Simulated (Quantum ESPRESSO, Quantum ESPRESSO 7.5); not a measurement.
# F-CC-F chair, 1 layer against a metal electrode, stepped through the charge of the slab

Wanted: a table for F-CC-F chair, 1 layer against a metal electrode against the charge of the slab, and what can be fitted to it.

Method: plane-wave DFT, PBE, GBRV ultrasoft pseudopotentials (geometry by pw.x at PBE-D3(BJ), GBRV ultrasoft), in Quantum ESPRESSO 7.5.

**1. Starting point**

The cell holds 4 atoms: 2 F and 2 C. Its edges and angles: a = 2.508 Å, b = 2.508 Å, c = 19.167 Å, α = 90.0°, β = 90.0°, γ = 120.0°. Vacuum lies along c.

Set-up: The slab is relaxed neutral under PBE-D3(BJ), then held. ESM with bc3: vacuum below and a metal electrode about 6 Å above the top atoms. Fermi-Dirac smearing of 0.004 Ry and a dense mesh. Charges are set per cell from the starting area.

Members 2, 3, 4.5, 6, 7 and 8 took the same steps and show in the table alone.

This sheet is a model structure: its symmetry is held, and its stability is not tested here.

**2. Variable-cell relaxation of the reference**

What the set-up leaves free in this member is relaxed.

The input, ref.relax.in:

```
&control
  prefix = 'ref.relax'
  outdir = './out'
  pseudo_dir = './pseudo'
  nstep = 80
  forc_conv_thr = 0.0004
  calculation = 'vc-relax'
  etot_conv_thr = 1e-06
/
&system
  ibrav = 0
  nat = 4
  ntyp = 2
  ecutwfc = 50
  ecutrho = 250
  vdw_corr = 'grimme-d3'
  dftd3_version = 4
  occupations = 'smearing'
  smearing = 'fd'
  degauss = 0.004
/
&electrons
  conv_thr = 1e-09
  mixing_beta = 0.4
  electron_maxstep = 120
  mixing_mode = 'plain'
/
&ions
/
&cell
  cell_dofree = '2Dxy'
  press_conv_thr = 0.3
/
ATOMIC_SPECIES
  F   18.9984  f_pbe_v1.4.uspp.F.UPF
  C   12.0110  c_pbe_v1.2.uspp.F.UPF
CELL_PARAMETERS angstrom
  2.50800000000000 0.00000000000000 0.00000000000000
  -1.25400000000000 2.17199171269137 0.00000000000000
  0.00000000000000 0.00000000000000 19.16666666666667
ATOMIC_POSITIONS crystal
  F   0.666666666700 0.333333333300 0.417391304348
  C   0.666666666700 0.333333333300 0.486782608696
  C   0.333333333300 0.666666666700 0.513217391304
  F   0.333333333300 0.666666666700 0.582608695652
K_POINTS automatic
  12 12 1 0 0 0
```

Launch:

```bash
> OMP_NUM_THREADS=1 mpirun -n 4 pw.x -nk 4 -in ref.relax.in > ref.relax.out
```

Output:

```text
Program PWSCF v.7.5 starts
[citation notice left out]

     Parallel version (MPI & OpenMP), running on       4 processor cores
     Number of MPI processes:                 4
     Threads/MPI process:                     1

     MPI processes distributed on     1 nodes
[...]
Current dimensions of program PWSCF are:
     Max number of different atomic species (ntypx) = 10
     Max number of k-points (npk) =  40000
     Max angular momentum in pseudopotentials (lmaxx) =  4
     Message from routine setup:
     using ibrav=0 with symmetry is DISCOURAGED, use correct ibrav instead

     K-points division:     npool     =       4
     Subspace diagonalization in iterative solution of the eigenvalue problem:
     a serial algorithm will be used

     G-vector sticks info
     --------------------
     sticks:   dense  smooth     PW     G-vecs:    dense   smooth      PW
     Sum         379     313     97                46917    33799    5887

     Using Slab Decomposition

     bravais-lattice index     =            0
     lattice parameter (alat)  =       4.7394  a.u.
     unit-cell volume          =     704.5777 (a.u.)^3
     number of atoms/cell      =            4
     number of atomic types    =            2
     number of electrons       =        22.00
     number of Kohn-Sham states=           15
     kinetic-energy cutoff     =      50.0000  Ry
     charge density cutoff     =     250.0000  Ry
     scf convergence threshold =      1.0E-09
     mixing beta               =       0.4000
     number of iterations used =            8  plain     mixing
     energy convergence thresh.=      1.0E-06
     force convergence thresh. =      4.0E-04
     press convergence thresh. =      3.0E-01
     Exchange-correlation= SLA  PW   PBE  PBE
                           (   1   4   3   4   0   0   0)
     nstep                     =           80

     celldm(1)=   4.739433  celldm(2)=   0.000000  celldm(3)=   0.000000
     celldm(4)=   0.000000  celldm(5)=   0.000000  celldm(6)=   0.000000

     crystal axes: (cart. coord. in units of alat)
               a(1) = (   1.000000   0.000000   0.000000 )
               a(2) = (  -0.500000   0.866025   0.000000 )
               a(3) = (   0.000000   0.000000   7.642212 )

     reciprocal axes: (cart. coord. in units 2 pi/alat)
               b(1) = (  1.000000  0.577350 -0.000000 )
               b(2) = (  0.000000  1.154701  0.000000 )
               b(3) = (  0.000000 -0.000000  0.130852 )

     PseudoPot. # 1 for F  read from file:
     ./pseudo/f_pbe_v1.4.uspp.F.UPF
     Pseudo is Ultrasoft, Zval =  7.0
     Generated by new atomic code, or converted to UPF format
     Using radial grid of  799 points,  4 beta functions with:
                l(1) =   0
                l(2) =   0
                l(3) =   1
                l(4) =   1
     Q(r) pseudized with  8 coefficients,  rinner =    0.950   0.950   0.950

     PseudoPot. # 2 for C  read from file:
     ./pseudo/c_pbe_v1.2.uspp.F.UPF
     Pseudo is Ultrasoft + core correction, Zval =  4.0
     Generated by new atomic code, or converted to UPF format
     Using radial grid of  721 points,  4 beta functions with:
                l(1) =   0
                l(2) =   0
                l(3) =   1
                l(4) =   1
     Q(r) pseudized with  8 coefficients,  rinner =    1.100   1.100   1.100

     atomic species   valence    mass     pseudopotential
     F                 7.00    18.99840     F ( 1.00)
     C                 4.00    12.01100     C ( 1.00)

     12 Sym. Ops., with inversion, found

   Cartesian axes

     site n.     atom                  positions (alat units)
         1        F      tau(   1) = (   0.5000000   0.2886751   3.1897927  )
         2        C      tau(   2) = (   0.5000000   0.2886751   3.7200957  )
         3        C      tau(   3) = (  -0.0000000   0.5773503   3.9221159  )
         4        F      tau(   4) = (  -0.0000000   0.5773503   4.4524189  )

     --------------------------------------------
     DFT-D3 Dispersion Correction (3-body terms):
     --------------------------------------------
       Reference C6 values for interpolation:

         atom   Coordination number   C6
         C          0.000            98.23
         C          0.987            86.49
         C          1.998            58.72
         C          2.999            51.56
         C          3.984            36.41
         F          0.000            19.38
         F          0.998            14.27

       Values used:

         atom   Coordination number  R0_AB[au]  C6      C8
         F          1.169            2.173     14.29    244.52
         C          4.356            2.750     36.43   1053.56
         C          4.356            2.750     36.43   1053.56
         F          1.169            2.173     14.29    244.52

         Molecular C6 ( Ry / a.u.^6 ) =       378.09

     number of k points=    19  Fermi-Dirac smearing, width (Ry)=  0.0040
                       cart. coord. in units 2pi/alat
        k(    1) = (   0.0000000   0.0000000   0.0000000), wk =   0.0138889
        k(    2) = (   0.0000000   0.0962250   0.0000000), wk =   0.0833333
        k(    3) = (   0.0000000   0.1924501   0.0000000), wk =   0.0833333
        k(    4) = (   0.0000000   0.2886751   0.0000000), wk =   0.0833333
        k(    5) = (   0.0000000   0.3849002   0.0000000), wk =   0.0833333
        k(    6) = (   0.0000000   0.4811252   0.0000000), wk =   0.0833333
        k(    7) = (   0.0000000  -0.5773503   0.0000000), wk =   0.0416667
        k(    8) = (   0.0833333   0.1443376   0.0000000), wk =   0.0833333
        k(    9) = (   0.0833333   0.2405626   0.0000000), wk =   0.1666667
        k(   10) = (   0.0833333   0.3367877   0.0000000), wk =   0.1666667
[...]
k(   19) = (   0.3333333   0.5773503   0.0000000), wk =   0.0277778

     Dense  grid:    46917 G-vectors     FFT dimensions: (  24,  24, 192)

     Smooth grid:    33799 G-vectors     FFT dimensions: (  24,  24, 180)

     Estimated max dynamical RAM per process >      46.93 MB

     Estimated total dynamical RAM >     153.37 MB

     Initial potential from superposition of free atoms

     starting charge      21.9999, renormalised to      22.0000

     negative rho (up, down):  2.216E-04 0.000E+00
     Starting wfcs are   16 randomized atomic wfcs

     total cpu time spent up to now is        0.7 secs

     per-process dynamical memory:    41.0 Mb

     Self-consistent Calculation

     iteration #  1     ecut=    50.00 Ry     beta= 0.40
     Davidson diagonalization with overlap
[...]
hartree contribution      =     539.32725303 Ry
     xc contribution           =     -25.91503466 Ry
     ewald contribution        =     433.60966378 Ry
     DFT-D3 Dispersion         =      -0.02195728 Ry

     convergence has been achieved in   7 iterations

     negative rho (up, down):  7.926E-05 0.000E+00

     Forces acting on atoms (cartesian axes, Ry/au):

     atom    1 type  1   force =    -0.00000000   -0.00000000    0.01143324
     atom    2 type  2   force =     0.00000000    0.00000000   -0.01398919
     atom    3 type  2   force =     0.00000000    0.00000000    0.01398919
     atom    4 type  1   force =    -0.00000000   -0.00000000   -0.01143324

     Total force =     0.025551     Total SCF correction =     0.000190

     Computing stress (Cartesian axis) and pressure

     negative rho (up, down):  7.926E-05 0.000E+00
          total   stress  (Ry/bohr**3)                   (kbar)     P=       13.06
   0.00017347   0.00000000   0.00000000           25.52        0.00        0.00
   0.00000000   0.00017347   0.00000000            0.00       25.52        0.00
  -0.00000000  -0.00000000  -0.00008051           -0.00       -0.00      -11.84

     Energy error            =      5.2E-03 Ry
     Gradient error          =      1.4E-02 Ry/Bohr
     Cell gradient error     =      2.6E+01 kbar

     number of scf cycles    =   3
     number of bfgs steps    =   2

     enthalpy           old  =    -120.1451652786 Ry
     enthalpy           new  =    -120.1504016578 Ry

     CASE: enthalpy          _new < enthalpy          _old

     new trust radius        =       0.0518425797 bohr
     new conv_thr            =       0.0000000003 Ry

     new unit-cell volume =    745.06173 a.u.^3 (   110.40676 Ang^3 )
     density =      0.93277 g/cm^3

CELL_PARAMETERS (angstrom)
   2.579046770  -0.000000000   0.000000000
  -1.289523385   2.233520020   0.000000000
   0.000000000   0.000000000  19.166666667

ATOMIC_POSITIONS (crystal)
F                0.6666666667        0.3333333333        0.4149353825
C                0.6666666667        0.3333333333        0.4869835272
C                0.3333333333        0.6666666667        0.5130164728
F                0.3333333333        0.6666666667        0.5850646175

[...]
NEW-OLD atomic charge density approx. for the potential
     New effective cutoffs (rho, wfc):  249.20   49.87

     negative rho (up, down):  1.041E-04 0.000E+00

     total cpu time spent up to now is       18.8 secs

     per-process dynamical memory:    46.3 Mb

[...]
!    total energy              =    -120.15220794 Ry
[...]
Total force =     0.014419     Total SCF correction =     0.000072
[...]
number of bfgs steps    =   3
[...]
new trust radius        =       0.0294963887 bohr
[...]
!    total energy              =    -120.15265006 Ry
[...]
Total force =     0.010095     Total SCF correction =     0.000036
[...]
number of bfgs steps    =   4
[...]
new trust radius        =       0.0112639437 bohr
[...]
!    total energy              =    -120.15273148 Ry
[...]
Total force =     0.002181     Total SCF correction =     0.000032
[...]
number of bfgs steps    =   5
[...]
new trust radius        =       0.0011961301 bohr
[...]
!    total energy              =    -120.15273424 Ry
[...]
Total force =     0.000258     Total SCF correction =     0.000011
[...]
number of bfgs steps    =   6
[...]
new trust radius        =       0.0003754125 bohr
[...]
!    total energy              =    -120.15273433 Ry
[...]
Total force =     0.000003     Total SCF correction =     0.000001
[...]
Self-consistent Calculation

     iteration #  1     ecut=    50.00 Ry     beta= 0.40
     Davidson diagonalization with overlap
     c_bands:  1 eigenvalues not converged
     c_bands:  1 eigenvalues not converged
     c_bands:  2 eigenvalues not converged
     c_bands:  1 eigenvalues not converged
     ethr =  1.00E-06,  avg # of iterations = 17.2

     negative rho (up, down):  1.445E-04 0.000E+00

     total cpu time spent up to now is       43.2 secs

     total energy              =    -120.14132547 Ry
     estimated scf accuracy    <       0.20365267 Ry

[...]
iteration # 11     ecut=    50.00 Ry     beta= 0.40
[...]
negative rho (up, down):  8.917E-05 0.000E+00

[...]
End of self-consistent calculation

          k = 0.0000 0.0000 0.0000 (  4557 PWs)   bands (ev):

   -29.5419 -29.0391 -20.3612 -12.9611  -9.9674  -8.2043  -8.2043  -7.0236
    -7.0236  -4.0607  -4.0607  -0.9256   3.3352   3.3352   3.3895

          k = 0.0000 0.0929 0.0000 (  4587 PWs)   bands (ev):

   -29.4804 -28.9950 -20.2540 -12.9032 -10.0186  -8.6752  -8.3575  -7.1477
    -7.0492  -4.5118  -4.2225  -0.5622   3.3736   3.6132   3.7956

          k = 0.0000 0.1858 0.0000 (  4573 PWs)   bands (ev):

   -29.3080 -28.8731 -19.9332 -12.7507 -10.2578  -9.7738  -8.7537  -7.4764
    -7.1278  -5.4640  -4.5772   0.1192   3.4965   4.1987   4.5563

          k = 0.0000 0.2787 0.0000 (  4532 PWs)   bands (ev):

   -29.0600 -28.7036 -19.4005 -12.6376 -11.4133 -10.2924  -9.2509  -7.8763
    -7.2455  -6.4761  -4.9371   0.6958   3.7254   5.1231   5.5659

          k = 0.0000 0.3716 0.0000 (  4514 PWs)   bands (ev):

   -28.7935 -28.5333 -18.6587 -13.4863 -11.9366 -10.5870  -9.7058  -8.2272
    -7.3682  -7.3240  -5.2169   1.0668   4.0474   5.7496   6.8646

          k = 0.0000 0.4645 0.0000 (  4482 PWs)   bands (ev):

   -28.5784 -28.4151 -17.7236 -14.9529 -11.7984 -10.8233 -10.0159  -8.4713
    -7.8721  -7.4591  -5.3907   1.2884   4.3611   5.2224   8.4238

[...]
the Fermi energy is    -2.4402 ev

!    total energy              =    -120.15279975 Ry
     estimated scf accuracy    <          1.5E-12 Ry
     smearing contrib. (-TS)   =      -0.00000000 Ry
     internal energy E=F+TS    =    -120.15279975 Ry

     The total energy is F=E-TS. E is the sum of the following terms:
     one-electron contribution =   -1037.57844199 Ry
     hartree contribution      =     524.45348124 Ry
     xc contribution           =     -25.86930135 Ry
     ewald contribution        =     418.86274480 Ry
     DFT-D3 Dispersion         =      -0.02128246 Ry

     convergence has been achieved in  11 iterations

     negative rho (up, down):  8.917E-05 0.000E+00

     Forces acting on atoms (cartesian axes, Ry/au):

     atom    1 type  1   force =    -0.00000000    0.00000000    0.00001046
     atom    2 type  2   force =     0.00000000   -0.00000000   -0.00002504
     atom    3 type  2   force =    -0.00000000    0.00000000    0.00002504
     atom    4 type  1   force =     0.00000000   -0.00000000   -0.00001046

     Total force =     0.000038     Total SCF correction =     0.000003

     Computing stress (Cartesian axis) and pressure

     negative rho (up, down):  8.917E-05 0.000E+00
          total   stress  (Ry/bohr**3)                   (kbar)     P=       -0.01
   0.00000057   0.00000000  -0.00000000            0.08        0.00       -0.00
   0.00000000   0.00000057  -0.00000000            0.00        0.08       -0.00
   0.00000000   0.00000000  -0.00000127            0.00        0.00       -0.19

[...]
=------------------------------------------------------------------------------=
   JOB DONE.
=------------------------------------------------------------------------------=
```

The job ended after 50 s (4 MPI ranks of Arm Neoverse V1, shared host; peak memory 0.37 GiB; 3.3 min of CPU time).

Step by step:

| step | energy less that of the first step (eV) | largest force (eV/Å) | volume (Å³) |
| --- | --- | --- | --- |
| 1 | 0.0000 | 2.0871 | 104.41 |
| 2 | -0.1205 | 1.5675 | 106.49 |
| 3 | -0.1917 | 0.3597 | 108.32 |
| 4 | -0.2163 | 0.2195 | 110.41 |
| 5 | -0.2223 | 0.1719 | 111.60 |
| 6 | -0.2234 | 0.0367 | 112.06 |
| 7 | -0.2234 | 0.0041 | 112.05 |
| 8 | -0.2234 | 0.0001 | 112.04 |
| 9 | -0.2243 | 0.0006 | 112.04 |

| cell as run | before | after | change |
| --- | --- | --- | --- |
| a (Å) | 2.508 | 2.598 | +3.6 % |
| b (Å) | 2.508 | 2.598 | +3.6 % |

The atoms that moved most (Å, along periodic axes as changes of fractional coordinates times the final cell, across vacuum about the mean position):

| atom | dx | dy | dz | length |
| --- | --- | --- | --- | --- |
| F1 | 0.000 | 0.000 | -0.040 | 0.040 |
| F4 | 0.000 | 0.000 | 0.040 | 0.040 |
| C2 | 0.000 | 0.000 | 0.009 | 0.009 |
| C3 | 0.000 | 0.000 | -0.009 | 0.009 |

 The last row is no step: it is a fresh SCF in the final cell with a new plane-wave basis, -1 meV from the row before.

Numbers from this step:

| Property | Result |
| --- | --- |
| free energy | -1634.7621 eV |
| Fermi energy | -2.440 eV |

(Continued in part 2 of 3.)

[Logs are printed without paths, hosts, clocks, repeated set-up lines and the standing remarks that a program may print on its own settings, such as how far it seeks lower states.]

[Hosts, paths, dates, database ids (printed as entryN), source tags and the programs' standing remarks are cut or masked in the printed files.]

[Maps of the electrostatic potential energy from the unnamed code leave out the sawtooth potential of an applied field or a dipole correction, so their vacuum need not be flat; planar profiles and work functions include it.]
